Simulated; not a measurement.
# ZrSe2 (1T monolayer): band gap by G0W0 on PBEsol, part 2 of 2

Aim: the quasiparticle gap of ZrSe2 (1T monolayer), starting from PBEsol.

PBEsol, then G0W0 on it, plane waves, PAW. Known limits of the many-body steps: finite bands, screening cutoff and k mesh; no spin-orbit coupling in G0W0.

So far. Step 2 (The PBEsol band structure): Over mesh and path the gap is 0.236 eV, from k = Γ to k = (0.500, 0.000, 0.000). The least direct gap found is 1.022 eV, at k = Γ. The program's warnings for this run: xc potential rough in thin density. Step 3 (One-shot GW): Over 6 of 7 irreducible mesh points the G0W0 gap is 1.005 eV, from k = Γ to k = (0.000, -0.500, 0.000). The PBEsol gap of this run on the mesh is 0.236 eV.

In doubt: masses and optical values from hybrid runs of this build are listed as unsure (in some of the runs), which bears on the screening that GW takes from such a start.

### Step 4. Spin-orbit coupling in PBEsol

This run has two-component orbitals with spin-orbit coupling.

This step: DFT, PBEsol with spin-orbit coupling, plane waves, PAW; PAW set soft_1.

File input.yaml:

```yaml
crystal:
  lattice:
    - [3.7111983336, 0.0, 0.0]
    - [-1.8555991668, 3.2139920354, 0.0]
    - [0.0, 0.0, 29.5]
  atoms:
    - { symbol: Zr, position: [0.0, 0.0, 0.5] }
    - { symbol: Se, position: [0.3333333333, 0.6666666667, 0.55371567] }
    - { symbol: Se, position: [0.6666666667, 0.3333333333, 0.44628433] }
  periodic: [true, true, false]
kpoints:
  mp_grid: { grid: [6, 6, 1] }
  band_path:
    path: [[0.0, 0.0, 0.0], [0.5, 0.0, 0.0], [0.3333333333, 0.3333333333, 0.0]]
    npoints: 1
hamiltonian:
  xc: pbesol
  pseudopotentials: { kind: paw_fr, paw: { folder: soft_1 }, xc_functional: pbe }
scf:
  occupations: { method: fermi_dirac, width: 0.02 }
  n_extra_bands: 10
magnetization:
  noncollinear: true
  spin_orbit: true
output:
  eigenvalues: true
```

Launch:

```console
$ dft run input.yaml --threads 8 --pin off --max-ram 17510MiB --backend cpu --events-out ev --progress --plain --runs-dir out
```

Numbers of over 12 decimals in the logs are rounded to 6 here.

The program printed:

```text
[...]
non-collinear run that drives no moment, with spin-orbit: no starting moment large enough to seed its density (crystal.atoms[].spin), no starting occupations that ask for one, no magnetisation constraint and no magnetic field, so the semilocal B_xc is pinned to zero
Crystal: 3 atoms, lattice volume = 351.869 Å³
Basis set: ecut = 420 eV, 6867 PW (Γ)
Bands: 54, of which v1, the nominal top of the filled ones, is band 44 counted from 1 (43 counted from 0)
Symmetry: 12 space group operations + 12 with time reversal
[...]
k-points: 7 of 36
Projection manifold: j_resolved (fully-relativistic pseudo-atomic orbitals)
[...]
SCF iter   1: F=—  HF=-14982.699731 eV  |F-HF|=—  |Δ(HF+E_count)|=         —  Δρ=1.72e-2  dr2=1.60e0  dr2_m=0.00e0 (ungated)  ethr=3.10e-3  |M|=0.00e0 ∫|m|=0.00e0 μB  |m|>n=0.0e0 m-floor=0.0e0 τ_xc=0.0e0  β_m=0.30  ⟨swp⟩=14.4  Hψ=1242  notcnv=0
[...]
spin=Noncollinear: Resta preconditioning applied to the charge; magnetization (m_x, m_y, m_z) channels mix plain (no charge-response kernel on spin).
SCF iter   2: F=—  HF=-14982.310111 eV  |F-HF|=—  |Δ(HF+E_count)|=   3.90e-1  Δρ=1.00e-2  dr2=4.77e-1  dr2_m=0.00e0 (ungated)  ethr=3.10e-3  |M|=0.00e0 ∫|m|=0.00e0 μB  |m|>n=0.0e0 m-floor=0.0e0 τ_xc=0.0e0  β_m=0.46  ⟨swp⟩=3.4  Hψ=342  notcnv=0  defer=28
[...]
SCF iter   9: F=-14982.177622 eV  HF=-14982.177622 eV  |F-HF|=6.68e-8  |Δ(HF+E_count)|=   3.83e-7  Δρ=4.25e-6  dr2=8.67e-8  dr2_m=0.00e0 (ungated)  ethr=2.27e-10  |M|=0.00e0 ∫|m|=0.00e0 μB  |m|>n=0.0e0 m-floor=0.0e0 τ_xc=0.0e0  ⟨swp⟩=16.6  Hψ=1068  notcnv=0
SCF 1 converged in 9 iterations: F = -14982.177622 eV  dr2 = 8.67e-8
[...]
SCF converged after 9 iterations
Magnetization: |M| = 0.0000 μB,  M = (+0.0000, +0.0000, +0.0000) μB
Absolute magnetization: 0.0000 μB (∫|m|)
  site 0: m = (+0.0000, +0.0000, +0.0000) μB, |m| = 0.0000 μB  (R = 1.10 Å)
  site 1: m = (+0.0000, +0.0000, +0.0000) μB, |m| = 0.0000 μB  (R = 1.10 Å)
  site 2: m = (+0.0000, +0.0000, +0.0000) μB, |m| = 0.0000 μB  (R = 1.10 Å)
Free energy (F): -14982.177622 eV
[...]
Internal energy: -14982.176297 eV  (E = F + TS)
E sigma→0 (E₀):  -14982.176960 eV
Entropy (-TS):   -0.001325 eV (-0.442 meV/atom)
Fermi energy:    -5.267482 eV
[...]
--- Band table (eV; the first three rows and the last of 7) ---
  k-point 0: bands = [... 40 lower, -5.5947, -5.5947, -5.2965, -5.2965, -4.4334, -4.4334, -4.4237, -4.4237, ... 6 higher]
  k-point 1: bands = [... 40 lower, -6.3854, -6.3854, -6.1278, -6.1278, -4.5096, -4.5096, -3.6157, -3.6157, ... 6 higher]
  k-point 2: bands = [... 40 lower, -6.8535, -6.8535, -6.5334, -6.5334, -5.0151, -5.0151, -2.9910, -2.9910, ... 6 higher]
  k-point 6: bands = [... 40 lower, -7.7683, -7.7683, -7.6077, -7.6077, -3.5808, -3.5808, -3.1093, -3.1093, ... 6 higher]
```

Run time: 7.5 s. Hardware: 8 threads of Arm Neoverse V1, shared host; peak memory 1.7 GiB.

Numbers from this step:

```yaml
gap: 0.08300 eV
valence_top_at: Γ
conduction_bottom_at: M
least_direct_gap: 0.8632 eV
cell_height: 29.5 Å
thickness_between_outer_atoms: 3.169 Å
ionisation_potential_top_face: 5.297 eV
electron_affinity_top_face: 5.214 eV
```

Over mesh and listed points the gap is 0.083 eV, from k = Γ to k = (0.500, 0.000, 0.000). The least direct gap found is 0.863 eV, at k = Γ. A gap this narrow can be one between bands that have crossed; their order was not checked. It is no wider than five times the smearing of 0.02 eV. PBEsol+SOC against PBEsol: 0.083 − 0.236 = −0.153 eV, with the same mesh, set of files (read in its fully relativistic form for the spin-orbit run) and cutoff, and both edges at the same k points. The spin-orbit run sees mesh and listed points alone, so its gap is an upper bound: the coupling can move an edge off these points, and the change over the zone, its sign included where it is small, is not known. The order of the bands was not checked, so with a gap cut this far they may have crossed.

### Step 5. Side by side

Each gap is the least one over the points named; times are wall times on shared hosts, not benchmarks. A G0W0 time includes the run's own self-consistent start. Runs with listed points see these and the mesh alone, so an edge that moves elsewhere is missed. Rows marked * are further runs, not shown as steps, whose inputs differ from the G0W0 step on the same start in the columns given; solver thresholds can differ too. Symmetry makes (0.500, 0.000, 0.000) and (0.000, -0.500, 0.000) one point.

| level | mesh | files, cutoff | bands summed, screening | points | gap (eV) | valence top | conduction bottom | least direct gap (eV) | time |
| --- | --- | --- | --- | --- | --- | --- | --- | --- | --- |
| PBEsol | 6×6×1 | soft_1 PAW, 420 eV | - | mesh and path | 0.236 | Γ | (0.500, 0.000, 0.000) | 1.022 | 2.1 s |
| PBEsol+SOC | 6×6×1 | soft_1 PAW, 420 eV | - | mesh and listed points | 0.083 | Γ | (0.500, 0.000, 0.000) | 0.863 | 7.5 s |
| G0W0@PBEsol* | 6×6×1 | soft_1 PAW, 420 eV | 231, 41 eV | 6 of 7 irreducible mesh points | 0.907 | Γ | (0.000, -0.500, 0.000) | 1.817 | 30 s |
| G0W0@PBEsol | 6×6×1 | soft_1 PAW, 420 eV | 540, 75 eV | 6 of 7 irreducible mesh points | 1.005 | Γ | (0.000, -0.500, 0.000) | 1.905 | 2.5 min |

### Step 6. What came out

| Quantity | Value |
| --- | --- |
| PBEsol gap over mesh and path | 0.236 eV, from k = Γ to k = (0.500, 0.000, 0.000) |
| G0W0@PBEsol gap over 6 of 7 irreducible mesh points | 1.005 eV, from k = Γ to k = (0.000, -0.500, 0.000) |
| PBEsol+SOC gap over mesh and listed points | 0.083 eV |
| GW settings | 6×6×1 mesh, 518 empty bands, screening to 75 eV, PAW set soft_1 files |
| known limits | finite bands, screening cutoff and k mesh; no spin-orbit coupling in G0W0 |

In words: Over 6 of 7 irreducible mesh points the G0W0 gap is 1.005 eV, from k = Γ to k = (0.000, -0.500, 0.000). The PBEsol gap of this run on the mesh is 0.236 eV. The two states that bound the G0W0 gap lie that far apart at the start, so the correction of the gap is 1.005 − 0.236 = +0.769 eV. The valence state moves by −5.717 − (−5.455) = −0.262 eV and the conduction state by −4.713 − (−5.219) = +0.506 eV, on the run's own scale; with 231 bands the edge states move by +0.034 and +0.704 eV, so the split between the edges depends on the bands and cutoff. Both edges that PBEsol shows over mesh and path lie at k points where levels were corrected. Levels at other points were not corrected, so a lower G0W0 gap elsewhere in the zone is not ruled out. From 231 bands and 41 eV to 540 bands and 75 eV the gap moves by 1.005 − 0.907 = +0.098 eV; bands and screening cutoff rise together, so their parts are not told apart. Two runs can't test a law of convergence, so the limit is not known. G0W0 on other starts in this series, not shown as steps and not all at these settings: 1.363 eV on HSE06 (6×6×1, soft_1 PAW, 263 bands, 45 eV). PBEsol+SOC against PBEsol: 0.083 − 0.236 = −0.153 eV, with the same mesh, set of files (read in its fully relativistic form for the spin-orbit run) and cutoff, and both edges at the same k points. The spin-orbit run sees mesh and listed points alone, so its gap is an upper bound: the coupling can move an edge off these points, and the change over the zone, its sign included where it is small, is not known. The order of the bands was not checked, so with a gap cut this far they may have crossed. What spin-orbit coupling does to the G0W0 levels was not computed, so no sum with the G0W0 gap is formed. The G0W0 runs are scalar-relativistic. No pair of G0W0 runs that differ in the mesh alone is shown (6×6×1 is a supercell whose nearest images lie 22 Å apart), so the error from the mesh is not known here. G0W0 is shown with one set of atomic data (soft_1 PAW), so the error from the files is not known here.

[Paths, hosts, dates, memory and timing lines, banners, echoed tables and standing remarks are left out of the program output.]

[Logs are printed without paths, hosts, clocks, repeated set-up lines and the standing remarks that a program may print on its own settings, such as how far it seeks lower states.]

[Runs of the session that timed out or met a known fault of the program may be left out.]

[Cells called generated may have been cut or substituted from an entry of the Crystallography Open Database or the Materials Project.]

[Hosts, paths, dates, database ids (printed as entryN), source tags and the programs' standing remarks are cut or masked in the printed files.]
